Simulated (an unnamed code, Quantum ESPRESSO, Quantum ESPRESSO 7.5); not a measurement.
# Band edges of 1T-PtSTe, 1 layer under strain

Wanted: deformation of the bands of 1T-PtSTe, 1 layer, driven from Python.

Program: Quantum ESPRESSO 7.5. Level of theory: plane-wave DFT, PBE, GBRV ultrasoft pseudopotentials (geometry by the unnamed code with PAW datasets; geometry under PBE). Results are calculated unless marked as measured.

## 1. The starting structure

The cell holds 3 atoms: 1 Te, 1 Pt and 1 S. Its edges and angles: a = 3.795 Å, b = 3.795 Å, c = 17.338 Å, α = 90.0°, β = 90.0°, γ = 120.0°. It derives from PtSTe. Vacuum lies along c.

This sheet is a model structure: its symmetry is held, and its stability is not tested here.

## 2. Geometry from the unnamed code

The geometry comes first, from a plane-wave PAW code, so that the later runs on this slab share one structure.

File input.yaml:

```yaml
crystal:
  lattice:
    - [3.795, 0.0, 0.0]
    - [-1.8975, 3.2865664074, 0.0]
    - [0.0, 0.0, 17.3382765599]
  atoms:
    - { symbol: Te, position: [0.6666666667, 0.3333333333, 0.432568945] }
    - { symbol: Pt, position: [0.0, 0.0, 0.5158441981] }
    - { symbol: S, position: [0.3333333333, 0.6666666667, 0.567431055] }
kpoints:
  mp_grid: { grid: [12, 12, 1] }
hamiltonian:
  xc: pbe
scf:
  occupations: { method: fermi_dirac, width: 0.05 }
  convergence: { dr2_threshold: 1.0e-08 }
efield:
  axis: 3
  dipole_correction: true
  ramp_position: 0.97
  ramp_width: 0.04
relax:
  f_tol: 0.01
  cell: { fix: [c, alpha, beta] }
output:
  write_potential: true
  write_density: true
  volumetric_format: npy
```

Started as:

```
> dft run input.yaml --threads 2 --pin off --max-ram 4096MiB --backend cpu --events-out ev --progress --plain --runs-dir out
```

Numbers of over 12 decimals in the logs are rounded to 6 here.

What it wrote:

```text
Warning: relax.cell: scf.convergence.dr2_threshold = 1e-8 eV is looser than the 3e-10 eV advised for a relaxation that steers and ends on the stress (1e-10 eV for each atom of the cell: 3). What an SCF threshold leaves in a stress goes as its square root, and in the free energy as the threshold itself, and one threshold admits the most on a small cell: [figures from the program's tests cut] Set scf.convergence.dr2_threshold to 3e-10 eV or tighter. The threshold is an SCF's pass mark: one that does not reach it within its budget of iterations ends unconverged, or closes short of it on a stop that the run arms, and scf.convergence.dr2_threshold's page says what that costs each kind of run
Engine: dft, aarch64-unknown-linux-gnu
Pseudopotentials: kind: paw
Pseudopotential: Te, paw, valence charge 16, recommended cutoff 420 eV (normal), Te.paw
Pseudopotential: Pt, paw, valence charge 18, recommended cutoff 420 eV (normal), Pt.paw
Pseudopotential: S, paw, valence charge 6, recommended cutoff 420 eV (normal), S.paw
Functional definition: PBE
  parameter kappa = 0.804
  parameter beta = 0.066725
  exchange = pbe_x(kappa = kappa, mu = beta*pi^2/3)
  correlation = pbe_c(beta = beta)
Crystal: 3 atoms, lattice volume = 216.252 Å³
Basis set: ecut = 420 eV, 4197 PW (Γ), exchange–correlation on 54×54×240 points (8 copies of the dense FFT grid, shifted against one another)
Bands: 24, of which v1, the nominal top of the filled ones, is band 20 counted from 1 (19 counted from 0)
Symmetry: 6 space group operations
Space group: P3m1 (ITA 156), of the structure as read, at distance tolerance 6.0e-5 Å
k-points: 19 of 144 (time reversal used)
Non-local potential: Te, projectors of the file, l = 0: 2, l = 1: 2, l = 2: 2, l = 3: 2
Non-local potential: Pt, projectors of the file, l = 0: 3, l = 1: 2, l = 2: 2, l = 3: 1
Non-local potential: S, projectors of the file, l = 0: 2, l = 1: 2, l = 2: 2
PAW form: soft (Blöchl's): semilocal exchange-correlation on the pseudo side does not see the compensation charge
PAW one-centre angular grid: Te, 590 points (default); XC on 64 Gauss nodes
PAW one-centre angular grid: Pt, 590 points (default); XC on 64 Gauss nodes
PAW one-centre angular grid: S, 110 points (default); XC on 64 Gauss nodes
Initial density: superposition of atomic densities (neutral atoms: chi_scale 0, normalization atom), corrected by the library's trained network
Initial wavefunctions: pseudopotential atomic-orbital guess
Functional: x = pbe(κ = 0.804, μ = 0.219515), c = pbe(β = 0.066725)
SCF iter   1: F=—  HF=-20405.455787 eV  |F-HF|=—  |Δ(HF+E_count)|=         —  Δρ=2.40e-3  dr2=1.79e-2  ethr=1.77e-3  p=-0.101 e·Å  D=-8.47e-2 V/Å  ΔV_dip=1.47 eV  dr2_dipole=1.42e-3  V_vac-E_F(+/−)=5.65/4.18 eV  ⟨swp⟩=9.3  Hψ=2618  notcnv=0
efield: sawtooth ramp at fractional position 0.9700 (set: `efield.ramp_position`, or a place that a band, a saddle search or an elastic batch's reference lends), width 0.0400; the density the first Hamiltonian is built on has a dipole p = -0.101 e·Å; the dipole correction subtracts the counter field D = -8.47e-2 V/Å, which shifts the + side's vacuum level by +1.47 eV against the − side's; the planar-averaged density in the ramp window peaks in size at 3.1e-5 e/Å³
preconditioner: auto → LDOS  [insulator: Δε(μ)=0.306 eV  Ē_g=8.688 eV  σ=0.050 eV  W_gap=0.86  n_scr=40 (ndim 8)  ℏωp=11.8 eV  f_vac=0.663  D(μ)=0.16/eV (n_scr^D=2)  ε∞_Penn≈2.9  β→1.0]
SCF iter   2: F=—  HF=-20405.458573 eV  |F-HF|=—  |Δ(HF+E_count)|=   2.79e-3  Δρ=1.77e-3  dr2=2.53e-2  ethr=4.47e-5  p=-0.116 e·Å  D=-9.67e-2 V/Å  ΔV_dip=1.68 eV  dr2_dipole=4.44e-3  V_vac-E_F(+/−)=5.66/3.99 eV  ⟨swp⟩=4.1  Hψ=1354  notcnv=0
SCF iter   3: F=—  HF=-20405.454679 eV  |F-HF|=—  |Δ(HF+E_count)|=   3.89e-3  Δρ=7.64e-4  dr2=8.86e-3  ethr=4.47e-5  p=-0.100 e·Å  D=-8.36e-2 V/Å  ΔV_dip=1.45 eV  dr2_dipole=2.19e-3  V_vac-E_F(+/−)=5.62/4.17 eV  ⟨swp⟩=2.6  Hψ=853  notcnv=0
SCF iter   4: F=—  HF=-20405.453676 eV  |F-HF|=—  |Δ(HF+E_count)|=   1.00e-3  Δρ=3.20e-4  dr2=5.26e-4  ethr=2.22e-5  p=-0.105 e·Å  D=-8.78e-2 V/Å  ΔV_dip=1.52 eV  dr2_dipole=5.02e-5  V_vac-E_F(+/−)=5.64/4.12 eV  ⟨swp⟩=1.3  Hψ=478  notcnv=0
SCF iter   5: F=—  HF=-20405.453551 eV  |F-HF|=—  |Δ(HF+E_count)|=   1.24e-4  Δρ=6.68e-5  dr2=2.33e-5  ethr=1.32e-6  p=-0.106 e·Å  D=-8.85e-2 V/Å  ΔV_dip=1.54 eV  dr2_dipole=4.17e-6  V_vac-E_F(+/−)=5.64/4.11 eV  ⟨swp⟩=2.0  Hψ=729  notcnv=0
SCF iter   6: F=—  HF=-20405.453542 eV  |F-HF|=—  |Δ(HF+E_count)|=   9.22e-6  Δρ=2.22e-5  dr2=1.80e-6  ethr=5.83e-8  p=-0.106 e·Å  D=-8.88e-2 V/Å  ΔV_dip=1.54 eV  dr2_dipole=9.99e-9  V_vac-E_F(+/−)=5.64/4.10 eV  ⟨swp⟩=2.0  Hψ=762  notcnv=0
SCF iter   7: F=—  HF=-20405.453588 eV  |F-HF|=—  |Δ(HF+E_count)|=   4.62e-5  Δρ=6.46e-6  dr2=1.55e-7  ethr=4.51e-9  p=-0.106 e·Å  D=-8.88e-2 V/Å  ΔV_dip=1.54 eV  dr2_dipole=2.55e-10  V_vac-E_F(+/−)=5.64/4.10 eV  ⟨swp⟩=2.2  Hψ=655  notcnv=0
SCF iter   8: F=-20405.453588 eV  HF=-20405.453588 eV  |F-HF|=1.11e-8  |Δ(HF+E_count)|=   1.19e-9  Δρ=2.07e-6  dr2=5.23e-9  ethr=2.50e-11  p=-0.106 e·Å  D=-8.88e-2 V/Å  ΔV_dip=1.54 eV  dr2_dipole=1.27e-10  V_vac-E_F(+/−)=5.64/4.10 eV  ⟨swp⟩=8.2  Hψ=3550  notcnv=0
SCF 1 converged in 8 iterations: F = -20405.453588 eV  dr2 = 5.23e-9
  greatest PAW one-centre occupation: 1.000 electrons in one spin orbital (limit 2), on the Pt atom at site 1 (counted from 0), in its partial waves of l = 0
relax step   1: F+E_penalty+E_count = -20405.45358835 eV  Δ(F+E_penalty+E_count) = +0.000e0 eV  max|allowed force component| = 2.691e0 eV/Å  Δτ_max = 0.0000 Å  P = +2.866 GPa  Ω = 216.252 Å³  fix = [c, alpha, beta]  reactions: c +2.418 GPa  (8 SCF iters, accepted)
Crystal: 3 atoms, lattice volume = 218.092 Å³
Basis set: ecut = 420 eV, 4269 PW (Γ), exchange–correlation on 54×54×240 points (8 copies of the dense FFT grid, shifted against one another)
Initial density: handed on by an earlier stage of this run
Initial wavefunctions: those handed on with the density
iter 1 solved again at ethr=2.10e-4 eV; its pass at ethr=3.10e-3 eV (dr2=8.41e-2 eV) is discarded
SCF iter   1: F=—  HF=-20405.868505 eV  |F-HF|=—  |Δ(HF+E_count)|=         —  Δρ=9.80e-3  dr2=8.41e-2  ethr=2.10e-4  p=-0.107 e·Å  D=-8.88e-2 V/Å  ΔV_dip=1.54 eV  dr2_dipole=2.89e-3  V_vac-E_F(+/−)=5.83/4.29 eV  ⟨swp⟩=1.2  Hψ=2940  notcnv=0
[...]
SCF iter   7: F=—  HF=-20405.861438 eV  |F-HF|=—  |Δ(HF+E_count)|=   3.20e-8  Δρ=4.95e-6  dr2=7.25e-8  ethr=1.65e-9  p=-0.105 e·Å  D=-8.73e-2 V/Å  ΔV_dip=1.51 eV  dr2_dipole=6.20e-10  V_vac-E_F(+/−)=5.79/4.28 eV  ⟨swp⟩=2.1  Hψ=648  notcnv=0
SCF iter   8: F=-20405.861438 eV  HF=-20405.861438 eV  |F-HF|=2.55e-9  |Δ(HF+E_count)|=   4.90e-8  Δρ=1.28e-6  dr2=5.37e-9  ethr=2.50e-11  p=-0.105 e·Å  D=-8.72e-2 V/Å  ΔV_dip=1.51 eV  dr2_dipole=3.05e-10  V_vac-E_F(+/−)=5.79/4.28 eV  ⟨swp⟩=8.1  Hψ=3225  notcnv=0
SCF 3 converged in 8 iterations: F = -20405.861438 eV  dr2 = 5.37e-9
relax step   3: F+E_penalty+E_count = -20405.86143782 eV  Δ(F+E_penalty+E_count) = -8.574e-3 eV  max|allowed force component| = 6.195e-2 eV/Å  Δτ_max = 0.0248 Å  P = +0.046 GPa  Ω = 217.951 Å³  energy of the carried Pulay correction = -1.224e-4 eV  fix = [c, alpha, beta]  reactions: c +0.039 GPa  (8 SCF iters, accepted)
[...]
relax step   4: F+E_penalty+E_count = -20405.86158249 eV  Δ(F+E_penalty+E_count) = -1.447e-4 eV  max|allowed force component| = 2.869e-3 eV/Å  Δτ_max = 0.0028 Å  P = -0.001 GPa  Ω = 218.053 Å³  energy of the carried Pulay correction = -1.297e-4 eV  fix = [c, alpha, beta]  reactions: c +0.000 GPa  (7 SCF iters, accepted)
Initial wavefunctions: pseudopotential atomic-orbital guess (no wavefunctions were taken with the density)
iter 1 solved again at ethr=1.33e-6 eV; its pass at ethr=3.10e-3 eV (dr2=5.32e-4 eV) is discarded
SCF iter   1: F=—  HF=-20405.860752 eV  |F-HF|=—  |Δ(HF+E_count)|=         —  Δρ=6.37e-5  dr2=2.16e-7  ethr=1.33e-6  p=-0.105 e·Å  D=-8.74e-2 V/Å  ΔV_dip=1.51 eV  dr2_dipole=1.54e-10  V_vac-E_F(+/−)=5.79/4.28 eV  ⟨swp⟩=3.5  Hψ=3679  notcnv=0
efield: sawtooth ramp at fractional position 0.9700 (set: `efield.ramp_position`, or a place that a band, a saddle search or an elastic batch's reference lends), width 0.0400; the density the first Hamiltonian is built on has a dipole p = -0.105 e·Å; the dipole correction subtracts the counter field D = -8.74e-2 V/Å, which shifts the + side's vacuum level by +1.51 eV against the − side's; the planar-averaged density in the ramp window peaks in size at 3.5e-6 e/Å³
eigensolver tolerance schedule: the retry pair's looser diagonalisation over-reported the residual by 2458.56 of it (diagonalisation noise at an unbounded share of the residual, at the tolerance the schedule requests for it); recorded, not acted on — ethr = c·dr2/N_el stays at c = 1.0e-1
preconditioner: auto → Resta (q_TF=auto, 2.057 Å⁻¹)  ε∞=3.1  [insulator: Δε(μ)=0.910 eV  Ē_g=8.206 eV  σ=0.050 eV  W_gap=1.00  n_scr=40 (ndim 8)  ℏωp=11.8 eV  f_vac=0.650  D(μ)=0.00/eV (n_scr^D=0)  ε∞_Penn≈3.1  vacuum switching on, ρ_ref=4.9e-3 e/Å³]
SCF iter   2: F=—  HF=-20405.861367 eV  |F-HF|=—  |Δ(HF+E_count)|=   6.15e-4  Δρ=3.18e-5  dr2=6.18e-8  ethr=5.41e-10  p=-0.105 e·Å  D=-8.74e-2 V/Å  ΔV_dip=1.51 eV  dr2_dipole=2.42e-10  V_vac-E_F(+/−)=5.79/4.28 eV  ⟨swp⟩=4.4  Hψ=1357  notcnv=0
SCF iter   3: F=—  HF=-20405.861692 eV  |F-HF|=—  |Δ(HF+E_count)|=   3.25e-4  Δρ=5.14e-6  dr2=5.59e-8  ethr=1.54e-10  p=-0.105 e·Å  D=-8.74e-2 V/Å  ΔV_dip=1.51 eV  dr2_dipole=8.64e-9  V_vac-E_F(+/−)=5.79/4.28 eV  ⟨swp⟩=3.3  Hψ=839  notcnv=0
SCF iter   4: F=—  HF=-20405.861705 eV  |F-HF|=—  |Δ(HF+E_count)|=   1.30e-5  Δρ=1.71e-6  dr2=1.18e-8  ethr=1.40e-10  p=-0.105 e·Å  D=-8.74e-2 V/Å  ΔV_dip=1.51 eV  dr2_dipole=2.22e-9  V_vac-E_F(+/−)=5.79/4.28 eV  ⟨swp⟩=2.4  Hψ=602  notcnv=0
SCF iter   5: F=-20405.861708 eV  HF=-20405.861707 eV  |F-HF|=7.70e-7  |Δ(HF+E_count)|=   2.44e-6  Δρ=6.40e-7  dr2=1.28e-9  ethr=2.50e-11  p=-0.105 e·Å  D=-8.74e-2 V/Å  ΔV_dip=1.51 eV  dr2_dipole=8.18e-11  V_vac-E_F(+/−)=5.79/4.28 eV  ⟨swp⟩=14.0  Hψ=3242  notcnv=0
SCF 5 converged in 5 iterations: F = -20405.861708 eV  dr2 = 1.28e-9
relax step   5: F+E_penalty+E_count = -20405.86170803 eV  Δ(F+E_penalty+E_count) = -1.255e-4 eV  max|allowed force component| = 2.853e-3 eV/Å  Δτ_max = 0.0000 Å  P = -0.002 GPa  Ω = 218.053 Å³  fix = [c, alpha, beta]  reactions: c -0.001 GPa  stress off target by 2.01e-3 GPa on what of the cell is left free  SCF on the basis re-selected at this cell (its energy is not comparable with the rows above)  (5 SCF iters)
basis re-selected at this cell: Δ(F+E_penalty+E_count) = -1.255e-4 eV, ΔP = -0.001 GPa vs the last step (what re-selecting the basis moved, of the pressure what is left beyond the Pulay correction that the steps carried, after the strain that the cell walked since its last selection, with what the two solves' SCF thresholds leave and, on support functions, any second-order correction that the steps lacked; it is no m [...]
WARN: The input density's exchange-correlation potential varies sharply where the density is thin. Do not read a vacuum level from v_tot or v_xc, or from such a field of the output density. On a cell that repeats whose density bears no net charge and no dipole along the vacuum's axis use v_es (v_loc + v_h of the components); under efield.dipole_correction with no amplitude use v_es + v_field, which holds any external [...]
SCF converged after 5 iterations
Free energy (F): -20405.861708 eV
Harris-Foulkes:  -20405.861707 eV  (|F-HF|=7.70e-7)
Internal energy: -20405.861691 eV  (E = F + TS)
E sigma→0 (E₀):  -20405.861700 eV
Entropy (-TS):   -0.000017 eV (-0.006 meV/atom)
Fermi energy:    0.100900 eV
Dipole field:    D = -0.087371 V/Å  (p = -0.105285 e·Å, saw-weighted, corrected)
Work function:   Φ+ = 5.7926 eV   Φ− = 4.2778 eV
Levels:          The Fermi level and band energies are counted from a zero that moves with the ramp; work functions are not
--- Per-component energies (eV) ---
  E_band       = -999.637586
  E_kinetic    = 923.036361
  E_local      = -24022.953489  (includes V_loc(G=0)·N_el)
  E_nonlocal   = -82.972913
  E_hartree    = 11675.195567
  E_xc         = -482.394162
  E_vxc        = -493.325557  (∫ρ·V_xc dr)
  E_paw        = -14716.594828  (= ΣΔE_a)
  E_vpaw       = -673.659009  (= ΣTr[D̂ρ^β])
  E_aug_tail   = 0.000023  (compensation charges beyond the density's cutoff)
  E_efield     = 0.004599  (sawtooth field / dipole correction)
  E_vefield    = -0.159958  (∫n·V_field dr)
  E_ewald      = 6300.817150
  E_smearing   = -0.000017  (= −TS)
  E_closure    = -0.000000  (closes the sum)
  Σ components = -20405.861708   (vs F -20405.861708, Δ=0.00e0)
--- Forces (eV/Å), atoms counted from 1 ---
  atom   1  Te    -0.00000000    -0.00000000     0.00207090
  atom   2  Pt     0.00000000     0.00000000    -0.00285240
  atom   3  S      0.00000000     0.00000000     0.00078275
  max |Σ_I F_I| component: 1.25e-6 eV/Å
--- Stress (GPa, compression-positive) ---
       -0.002010       0.000000      -0.000000
        0.000000      -0.002010       0.000000
        0.000000       0.000000      -0.001464
  P = ⅓ Tr σ = -0.0018 GPa (-0.018 kbar)
--- Band table (eV; the first three rows and the last of 19) ---
  k-point 0: bands = [... 16 lower, -2.0540, -0.8377, -0.4868, -0.4868, 2.4313, 2.4313, 3.5078, 4.6423]
  k-point 1: bands = [... 16 lower, -2.1550, -0.9383, -0.5054, -0.4698, 1.9250, 2.3051, 3.6896, 4.8771]
  k-point 2: bands = [... 16 lower, -2.4809, -1.0676, -0.6269, -0.4161, 1.0676, 2.0781, 4.0981, 5.1517]
  k-point 18: bands = [... 16 lower, -3.4026, -2.4360, -1.8274, -1.4068, 0.5092, 1.6949, 4.7460, 6.5607]
--- Relaxed structure (4 steps of the walk, 4 accepted, 1 SCFs on fresh bases) ---
  F+E_penalty+E_count = -20405.86170803 eV   max|allowed force component| = 2.853e-3 eV/Å   (the final SCF, on the basis selected at the relaxed cell)
  cell:  # Å, volume = 218.0531 Å³
    - [3.810771, 5.836490116579927e-19, 0]
    - [-1.905386, 3.300225, 0]
    - [0, 0, 17.3382765599]
  atoms:
    - { symbol: Te, position: [0.666667, 0.333333, 0.427260] }
    - { symbol: Pt, position: [-4.893382677651035e-18, 0, 0.510056] }
    - { symbol: S, position: [0.333333, 0.666667, 0.578528] }
```

Elapsed: 19 s, on 2 threads of Arm Neoverse V2, shared host; peak memory 0.48 GiB.

Relaxation path:

| step | energy less that of the first step (eV) | largest force component (eV/Å) | pressure (GPa) | volume (Å³) |
| --- | --- | --- | --- | --- |
| 1 | 0.0000 | 2.6912 | 2.87 | 216.25 |
| 2 | -0.3993 | 0.4458 | -0.32 | 218.09 |
| 3 | -0.4078 | 0.0620 | 0.05 | 217.95 |
| 4 | -0.4080 | 0.0029 | 0.00 | 218.05 |
| 5* | -0.4081 | 0.0029 | 0.00 | 218.05 |

Relaxation steps marked * repeat the geometry before them on a plane-wave basis chosen anew for their cell, so energy and pressure can jump there.

Forces are held to the 6 operations that the run works with; a distortion that breaks them can't arise in this run.

| cell as run | before | after | change |
| --- | --- | --- | --- |
| a (Å) | 3.795 | 3.811 | +0.4 % |
| b (Å) | 3.795 | 3.811 | +0.4 % |

The atoms that moved most (Å, along periodic axes as changes of fractional coordinates times the final cell, across vacuum about the mean position):

| atom | dx | dy | dz | length |
| --- | --- | --- | --- | --- |
| S3 | 0.000 | 0.000 | 0.192 | 0.192 |
| Pt2 | 0.000 | 0.000 | -0.100 | 0.100 |
| Te1 | 0.000 | 0.000 | -0.092 | 0.092 |

Final coordinates:

```
Te Pt S
1.0
     3.81077    0.00000    0.00000
    -1.90539    3.30022    0.00000
     0.00000    0.00000   17.33828
Te Pt S
1 1 1
Direct
  0.66667 0.33333 0.42726
  0.00000 0.00000 0.51006
  0.33333 0.66667 0.57853
```

Numbers from this step:

* free energy: -20405.8617 eV
* Fermi energy: 0.1009 eV
* gap by band count: 0.9100 eV
* symmetry operations: 6
* dipole along the normal: -0.1053 e·Å
* vacuum level at the upper face over a Fermi level inside the gap: 5.793 eV
* vacuum level at the lower face over a Fermi level inside the gap: 4.278 eV

(Part 1 of 2 ends here.)

[Logs are printed without paths, hosts, clocks, repeated set-up lines and the standing remarks that a program may print on its own settings, such as how far it seeks lower states.]

[Hosts, paths, dates, database ids (printed as entryN), source tags and the programs' standing remarks are cut or masked in the printed files.]

[Maps of the electrostatic potential energy from the unnamed code leave out the sawtooth potential of an applied field or a dipole correction, so their vacuum need not be flat; planar profiles and work functions include it.]
